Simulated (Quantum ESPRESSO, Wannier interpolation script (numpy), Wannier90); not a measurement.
# 1T FeS2 monolayer: anisotropy of the anomalous Hall effect, part 2 of 2

The moments of 1T FeS2 monolayer are set along different axes. Does the Hall vector follow them, and does its size change?

Quantum ESPRESSO and Wannier90; PBE, plane waves, spinors with spin–orbit coupling; Wannier interpolation.

So far. Step 3 (Relaxation): Over 8 geometries the lattice constant goes from 3.195 to 3.187 Å and the thickness between the outer atoms from 2.67 to 2.67 Å; the total force ends at 0.0042 eV/Å. Step 4 (SCF on spinors, Quantum ESPRESSO): The run ends ferromagnetic, in the typed pattern.

## 8. Berry-phase sums

Level of this step: Wannier interpolation of PBE plane-wave DFT on spinors with spin-orbit coupling, PseudoDojo norm-conserving fully relativistic potentials; rigid bands, intrinsic parts; majority spin along the axis (Wannier interpolation script (numpy)).

Now the model is summed over the zone. Several meshes show the convergence; the finer ones use the symmetry of the state to skip equivalent points.

A script takes Wannier90's subspace and gauge as they are, with no iterations of its own, and reads the exact spin matrices. Pairs of states closer than 0.02 eV are damped in the spin and orbital sums (the key broadening serves the optics alone). Meshes are rounded to multiples of the Wannier mesh, and the results are averaged over the point group, which imposes its zeros and equalities. The cell holds 15.7 Å along the normal, vacuum included. Logs give S/cm of that cell; tables and results give the sheet's conductance, and components with a current or field along the normal have no meaning. The axis is that of the majority spin, which the programs print as a positive magnetization.

Contents of berry.in:

```
seed = w
model = wannier90
reduce_mesh = true
fermi_energy = -0.16828
temperature = 100
threads = 4
electrons = 20
moments = -0.000 -0.000 1.648  0.000 -0.000 0.032  0.000 -0.000 0.032
meshes = 60 60 1  125 125 1  190 190 1
outer_window = -15.4 22.56
frozen_window = -15.4 2.83
broadening = 0.1
plane = -0.5 -0.5 -0.0  1 0 0  0 1 0
plane_points = 61
node_window = 0.2
node_mesh = 14
```

Command:

```console
> python berry.py berry.in
```

What it wrote:

```text
Wannier interpolation of Berry-phase quantities

 bands 94, functions 28, k-points 25 (5 5 1), neighbours 8
 states in the outer window: 76 to 93; frozen: 26 to 26
 subspace: Omega_I = 24.3949 A^2 [...]; least singular value of the projections 3.79e-01; [...]; share on the trial orbitals 0.9748
 total spread 33.5801 A^2
   n      centre (A)                     spread (A^2)
   1    0.0000    0.0000    7.8700     2.0963
   2    0.0000    0.0000    7.8700     2.1829
   3    0.0000    0.0000    7.8700     0.5860
   4    0.0000    0.0000    7.8700     0.6963
   5    0.0000    0.0000    7.8700     0.5961
   6    0.0000    0.0000    7.8700     0.6619
[...]
sums are averaged over 12 operations of the point group (6 with time reversal)
 Fermi level of the model for 20 electrons at 100 K: -0.1596 eV (+9 meV from the typed one)
 model ready after 1 s

 anomalous Hall conductivity at the Fermi level (S/cm)
   mesh            T = 0: yz          zx          xy    |  T: yz          zx          xy       seconds   points summed
   60   60    1          0.0         0.0       -86.8  |         0.0         0.0       -88.3       1.5      3600
  125  125    1          0.0         0.0       -86.9  |         0.0         0.0       -88.8       0.8      1625
  190  190    1          0.0         0.0       -86.1  |         0.0         0.0       -88.3       1.4      3500
 mesh 60 60 1: spin Hall z:xy x:yz y:zx      45.3      -3.7      -2.1; orbital    -601.8    -114.9    1002.9; Nernst   0.000   0.000   0.128
 mesh 125 125 1: spin Hall z:xy x:yz y:zx      45.5      -3.7      -2.1; orbital    -602.1    -115.0    1002.8; Nernst   0.000   0.000   0.128
 mesh 190 190 1: spin Hall z:xy x:yz y:zx      45.3      -3.7      -2.1; orbital    -602.3    -115.0    1002.5; Nernst   0.000   0.000   0.131
 largest part removed by the averaging on the shifted mesh 60 60 1 (noise of model and mesh): ahc 0, shc 0, ohc 1

 at the Fermi level, T = 100 K: states below 20.000, density of states 1.827 /eV a cell
 anomalous Nernst conductivity yz zx xy (A/(m K)):     0.000     0.000     0.131
 plasma energies xx yy zz (eV):    1.005    1.005    0.000
 spin moment of the model (muB):    0.000    0.000    1.852
 orbital moment about the atoms (muB):   0.0000   0.0000   0.0475
 spin Hall conductivity ((hbar/e) S/cm); rows current, columns field
   x       -16.1        0.0        0.0
             0.0       16.1       -3.7
             0.0        2.1        0.0
   y         0.0       16.1        3.7
            16.1        0.0        0.0
            -2.1        0.0        0.0
   z         0.0       45.3        0.0
           -45.3        0.0        0.0
             0.0        0.0        0.0
 orbital (atom-centred) Hall conductivity ((hbar/e) S/cm); rows current, columns field
   x       170.6        0.0        0.0
             0.0     -170.6     -115.0
             0.0    -1002.5        0.0
   y         0.0     -170.6      115.0
          -170.6        0.0        0.0
          1002.5        0.0        0.0
   z         0.0     -602.3        0.0
           602.3        0.0        0.0
             0.0        0.0        0.0
[...]
curvature map on 61 x 61 points: largest |Omega| x y z (A^2)        0.1        0.2       42.8

 touching points of neighbouring bands within 0.2 eV: 0 found (0 s; the search isn't exhaustive)
    k (fractional)              lower band  E-EF (eV)  Chern number

 done after 7 s
```

It took 7.5 s on 4 threads of Intel Xeon Platinum 8488C (Sapphire Rapids), shared host; peak memory 0.19 GiB; 19 s of CPU time.

The model follows the run's bands within 1.5 eV of the Fermi energy to 13 meV r.m.s. and 58 meV at worst, inside the 50 and 400 meV that were set as limits.

On the meshes from coarse to fine the Hall conductance at 100 K reads -0.359, -0.361 and -0.359 e²/h. The last step changes it by under 1 %, so at the Fermi energy the sum has settled for this model.

On the meshes from coarse to fine the spin Hall component z:xy at 100 K reads 0.184, 0.185 and 0.184 (hbar/e) e²/h. The last step changes it by under 1 %, so at the Fermi energy the sum has settled for this model.

T = 100 K, mesh [190, 190, 1]. Table of anomalous Hall conductivity, xy by shift of the Fermi energy, zero at the neutral filling:

shift of the Fermi energy (eV), anomalous Hall conductivity, xy (e²/h) and a bar from the least value:
```
    -1.50       0.90 ####################
    -1.40       0.62 ##################
    -1.30       0.42 ################
    -1.20       0.37 ################
    -1.10       0.43 ################
    -1.00       0.10 ##############
    -0.90      -0.01 #############
    -0.80      -0.11 ############
    -0.65       0.03 #############
    -0.55       1.34 #######################
    -0.45       0.19 ##############
    -0.35      -0.07 ############
    -0.25      -0.15 ############
    -0.15      -0.17 ###########
    -0.05      -0.27 ###########
     0.00      -0.36 ##########
     0.05      -0.49 #########
     0.15      -0.42 ##########
     0.25       0.14 ##############
     0.35      -1.68 
     0.45      -0.06 ############
     0.55       0.02 #############
     0.65       0.00 #############
     0.80       0.02 #############
     0.90       0.06 #############
     1.00       0.00 #############
     1.10       0.01 #############
     1.20       2.27 ##############################
     1.30       0.08 #############
     1.40      -0.33 ##########
     1.50      -0.39 ##########
```

T = 100 K, mesh [190, 190, 1]. Table of spin Hall conductivity, z:xy by shift of the Fermi energy, zero at the neutral filling:

shift of the Fermi energy (eV), spin Hall conductivity, z:xy ((hbar/e) e²/h) and a bar from the least value:
```
    -1.50      0.387 ##############################
    -1.40     -0.060 ###################
    -1.35     -0.106 #################
    -1.25     -0.069 ##################
    -1.20     -0.041 ###################
    -1.10     -0.009 ####################
    -1.00     -0.022 ####################
    -0.95     -0.018 ####################
    -0.85     -0.020 ####################
    -0.75     -0.042 ###################
    -0.70     -0.059 ###################
    -0.60     -0.201 ###############
    -0.55     -0.510 #######
    -0.45     -0.121 #################
    -0.35     -0.028 ###################
    -0.30     -0.013 ####################
    -0.20      0.022 #####################
    -0.10      0.095 #######################
    -0.05      0.130 #######################
     0.00      0.184 #########################
     0.05      0.269 ###########################
     0.10      0.356 #############################
     0.20      0.089 ######################
     0.30     -0.456 #########
     0.35     -0.795 
     0.45     -0.019 ####################
     0.55      0.001 ####################
     0.60     -0.009 ####################
     0.70     -0.011 ####################
     0.75     -0.012 ####################
     0.85     -0.057 ###################
     0.95     -0.012 ####################
     1.00     -0.008 ####################
     1.10     -0.014 ####################
     1.20     -0.128 #################
     1.25     -0.021 ####################
     1.35      0.001 ####################
     1.40      0.021 #####################
     1.50      0.049 #####################
```

## 9. The state with spin–orbit coupling, Quantum ESPRESSO

The moments are set along another axis, and the chain is run anew.

Starting order: parallel moments, majority spin along (1.00, 0.00, 0.00).

Contents of scf.in:

```
&control
  calculation = 'scf', prefix = 'w', outdir = './tmp', pseudo_dir = './pseudo'
/
&system
  ibrav = 0, nat = 3, ntyp = 2
  ecutwfc = 77
  occupations = 'smearing', smearing = 'fd', degauss = 0.003675
  nbnd = 39
  noncolin = .true., lspinorb = .true.
  starting_magnetization(1) = 0.375, angle1(1) = 90.0000, angle2(1) = 0.0000
/
&electrons
  conv_thr = 1e-09, mixing_beta = 0.4, mixing_mode = 'plain', electron_maxstep = 100
/
CELL_PARAMETERS angstrom
 3.18667566 0.00000000 0.00000000
 -1.59333783 2.75974207 0.00000000
 0.00000000 0.00000000 15.74000000
ATOMIC_SPECIES
 Fe 1.0 Fe.upf
 S 1.0 S.upf
ATOMIC_POSITIONS crystal
 Fe 0.00000000 -0.00000000 0.50000000
 S 0.33333333 0.66666667 0.58487405
 S 0.66666667 0.33333333 0.41512595
K_POINTS automatic
 8 8 1 0 0 0
```

Command:

```console
> OMP_NUM_THREADS=1 mpirun -n 4 pw.x -nk 4 -in scf.in > scf.out
```

What it wrote:

```text
[excerpt: banner, timings and solver notes left out]
[banner, memory and clock lines left out]
     bravais-lattice index     =            0
     lattice parameter (alat)  =       6.0219  a.u.
     unit-cell volume          =     934.1308 (a.u.)^3
     number of atoms/cell      =            3
     number of atomic types    =            2
     number of electrons       =        28.00
[...]
xc contribution           =     -48.15160888 Ry
     ewald contribution        =     301.88328073 Ry
     total magnetization       =     1.81    -0.00    -0.00 Bohr mag/cell
     absolute magnetization    =     1.88 Bohr mag/cell
     convergence has been achieved in  15 iterations
     XML data file, charge density, pseudopotentials, collected wavefunctions
                                        0.00s GPU  (     403 calls)
                                        0.00s GPU  (     403 calls)
[key lines of the parts left out:]
!    total energy              =    -294.85406035 Ry
the Fermi energy is    -0.1672 ev
```

Run time: 2 min. Hardware: 4 MPI ranks.

Numbers from this step:

```
Fermi energy           : -0.1672 eV
magnetization          : 1.81, 0, 0 μB
absolute magnetization : 1.88 μB
```

The run ends ferromagnetic, in the typed pattern.

## 10. Wannier90

Wannier90 is run for this member, with no localisation steps.

Contents of w.win:

```
num_wann = 28
num_bands = 94
exclude_bands = 1-8
dis_win_max = 22.56
dis_froz_max = 2.83
dis_num_iter = 40
dis_conv_tol = 1e-7
dis_mix_ratio = 0.8
num_iter = 0
conv_tol = 1e-6
conv_window = 4
num_print_cycles = 50
guiding_centres = true
spinors = true
spn_formatted = true
write_u_matrices = true
begin projections
f=0.000000,-0.000000,0.500000:s;d
f=0.333333,0.666667,0.584874:s;p
f=0.666667,0.333333,0.415126:s;p
end projections
begin unit_cell_cart
ang
 3.18667566 0.00000000 0.00000000
 -1.59333783 2.75974207 0.00000000
 0.00000000 0.00000000 15.74000000
end unit_cell_cart
begin atoms_frac
Fe 0.00000000 -0.00000000 0.50000000
S 0.33333333 0.66666667 0.58487405
S 0.66666667 0.33333333 0.41512595
end atoms_frac
mp_grid = 5 5 1
begin kpoints
 0.0000000000 0.0000000000 0.0000000000
 0.0000000000 0.2000000000 0.0000000000
 0.0000000000 0.4000000000 0.0000000000
 ... (the rest of the uniform mesh)
end kpoints
```

Command:

```console
> OMP_NUM_THREADS=1 mpirun -n 4 wannier90.x w > wannier90.out
```

What it wrote:

```text
[excerpt: banners, tables of k-points and intermediate centres left out]
                                    SYSTEM
                                    ------
                              Lattice Vectors (Ang)
                    a_1     3.186676   0.000000   0.000000
                    a_2    -1.593338   2.759742   0.000000
                    a_3     0.000000   0.000000  15.740000
                   Unit Cell Volume:     138.42390  (Ang^3)
                        Reciprocal-Space Vectors (Ang^-1)
                    b_1     1.971705   1.138365  -0.000000
[...]
 All done: wannier90 exiting
```

Wannier90's subspace iteration was stopped at its cap, which is common practice; the check of the interpolation is the first test of the model.

This step gave:

| Property | Result |
| --- | --- |
| gauge-invariant spread | 24.40 Å² |
| diagonal spread | 0.03906 Å² |
| off-diagonal spread | 9.148 Å² |
| total spread | 33.59 Å² |

Interpolated by postw90 (geninterp) along a path through the zone, the model misses the run's bands near the Fermi energy by 15 meV r.m.s. (56 meV at most).

## 11. Sums over the zone

The same sums are made on Wannier90's model.

Contents of berry.in:

```
seed = w
model = wannier90
reduce_mesh = true
fermi_energy = -0.16724
temperature = 100
threads = 4
electrons = 20
moments = 1.649 -0.000 0.000  0.033 0.000 -0.000  0.033 0.000 -0.000
meshes = 60 60 1  125 125 1  190 190 1
outer_window = -15.4 22.56
frozen_window = -15.4 2.83
broadening = 0.1
plane = -0.5 -0.5 -0.0  1 0 0  0 1 0
plane_points = 61
node_window = 0.2
node_mesh = 14
filled_bands = 20
```

Command:

```console
> python berry.py berry.in
```

What it wrote:

```text
Wannier interpolation of Berry-phase quantities

 bands 94, functions 28, k-points 25 (5 5 1), neighbours 8
 states in the outer window: 76 to 93; frozen: 26 to 26
 subspace: Omega_I = 24.3994 A^2 [...]; least singular value of the projections 3.79e-01; [...]; share on the trial orbitals 0.9749
 total spread 33.5864 A^2
   n      centre (A)                     spread (A^2)
   1    0.0000    0.0000    7.8700     2.1411
   2    0.0000    0.0000    7.8700     2.1411
   3    0.0000    0.0000    7.8700     0.6412
   4    0.0000    0.0000    7.8700     0.6412
   5    0.0000    0.0000    7.8700     0.6290
   6    0.0000    0.0000    7.8700     0.6290
[...]
sums are averaged over 4 operations of the point group (0 with time reversal)
 Fermi level of the model for 20 electrons at 100 K: -0.1579 eV (+9 meV from the typed one)
 model ready after 2 s

 anomalous Hall conductivity at the Fermi level (S/cm)
   mesh            T = 0: yz          zx          xy    |  T: yz          zx          xy       seconds   points summed
   60   60    1         -0.1         0.0         0.0  |        -0.1         0.0         0.0       1.4      3600
  125  125    1         -0.1         0.0         0.0  |        -0.1         0.0         0.0       1.7      4225
  190  190    1         -0.1         0.0         0.0  |        -0.1         0.0         0.0       3.5      9525
 mesh 60 60 1: spin Hall z:xy x:yz y:zx     -17.0      -0.6      -1.5; orbital    -579.4    -114.5    1004.3; Nernst  -0.002   0.000   0.000
 mesh 125 125 1: spin Hall z:xy x:yz y:zx     -16.9      -0.6      -1.6; orbital    -578.4    -114.6    1004.0; Nernst  -0.002   0.000   0.000
 mesh 190 190 1: spin Hall z:xy x:yz y:zx     -16.9      -0.6      -1.6; orbital    -578.1    -114.5    1004.1; Nernst  -0.002   0.000   0.000
 largest part removed by the averaging on the shifted mesh 60 60 1 (noise of model and mesh): ahc 0, shc 0, ohc 1

 at the Fermi level, T = 100 K: states below 20.000, density of states 1.811 /eV a cell
 anomalous Nernst conductivity yz zx xy (A/(m K)):    -0.002     0.000     0.000
 plasma energies xx yy zz (eV):    0.998    0.998    0.000
 spin moment of the model (muB):    1.853    0.000    0.000
 orbital moment about the atoms (muB):   0.0595   0.0000   0.0000
 spin Hall conductivity ((hbar/e) S/cm); rows current, columns field
   x         0.8        0.0        0.0
             0.0       -0.8       -0.6
             0.0        0.3        0.0
   y         0.0       17.0        3.7
            17.0        0.0        0.0
            -1.6        0.0        0.0
   z         0.0      -16.9        0.0
            16.9        0.0        0.0
             0.0        0.0        0.0
 orbital (atom-centred) Hall conductivity ((hbar/e) S/cm); rows current, columns field
   x       170.6        0.0        0.0
             0.0     -169.7     -114.5
             0.0    -1006.1       -0.1
   y         0.0     -168.8      114.6
          -170.1        0.0        0.0
          1004.1        0.0        0.0
   z         0.0     -578.1       -0.2
           576.9        0.0        0.0
             0.2        0.0        0.0
[...]
curvature map on 61 x 61 points: largest |Omega| x y z (A^2)        0.3        0.1        2.7

 touching points of neighbouring bands within 0.2 eV: 1 found (0 s; the search isn't exhaustive)
    k (fractional)              lower band  E-EF (eV)  Chern number
   0.0000   0.0018   0.0000       19       0.144 line or unresolved

 hybrid Wannier centres of the lowest 20 bands of the model
   normal  place   least direct gap (eV)   Chern number
   b3      0.0          0.122                  0

 done after 11 s
```

It took 12 s on 4 threads; peak memory 0.19 GiB; 34 s of CPU time.

The model follows the run's bands within 1.5 eV of the Fermi energy to 15 meV r.m.s. and 56 meV at worst, inside the 50 and 400 meV that were set as limits.

The flow of the hybrid Wannier centres of the lowest 20 bands gives Chern number 0; the Fermi energy cuts bands, so no quantised response follows.

The magnetic point group allows no Hall current in the plane, so the Hall and Nernst sums vanish at every filling.

## 12. Trends

```csv
run,"Hall conductance, xy (e²/h)","miss along the path near the Fermi energy, r.m.s. (eV)"
"spin along (0.00, 0.00, 1.00)",-0.359,0.0132
"spin along (1.00, 0.00, 0.00)",0,0.0146
```

## 13. Summary of results

| Item | Value |
| --- | --- |
| Hall conductance, xy, spin along (0.00, 0.00, 1.00) | -0.359 e²/h |
| Hall conductance, xy, spin along (1.00, 0.00, 0.00) | 0 e²/h |

**Reading.** The sheet's Hall conductance is -0.359 e²/h with the spin along the normal and 0 e²/h with it in the plane, where the symmetry of this direction forbids it at every filling. The free energy is lowest for spin along (1.00, 0.00, 0.00), by 0.42 meV a cell; on these meshes that difference is a rough guide at best. Only the intrinsic part is computed; wherever there are carriers, scattering adds side-jump and skew parts of either sign. The typed magnetic state was kept; it was not shown to be the lowest, and a real sample may order otherwise.

[Logs and program files are shortened in this print: banners, set-up blocks, solver, clock and traceback lines can be left out without a mark of their own.]

[Logs are printed without paths, hosts, clocks, repeated set-up lines and the standing remarks that a program may print on its own settings, such as how far it seeks lower states.]

[Hosts, paths, dates, database ids (printed as entryN), source tags and the programs' standing remarks are cut or masked in the printed files.]

[Where a cell is said to come from a database of computed structures, the database is the Materials Project.]

[Lattice constants of own cells that a recipe calls measured were typed without a cited source.]

[This study's Quantum ESPRESSO runs used version 7.5.]
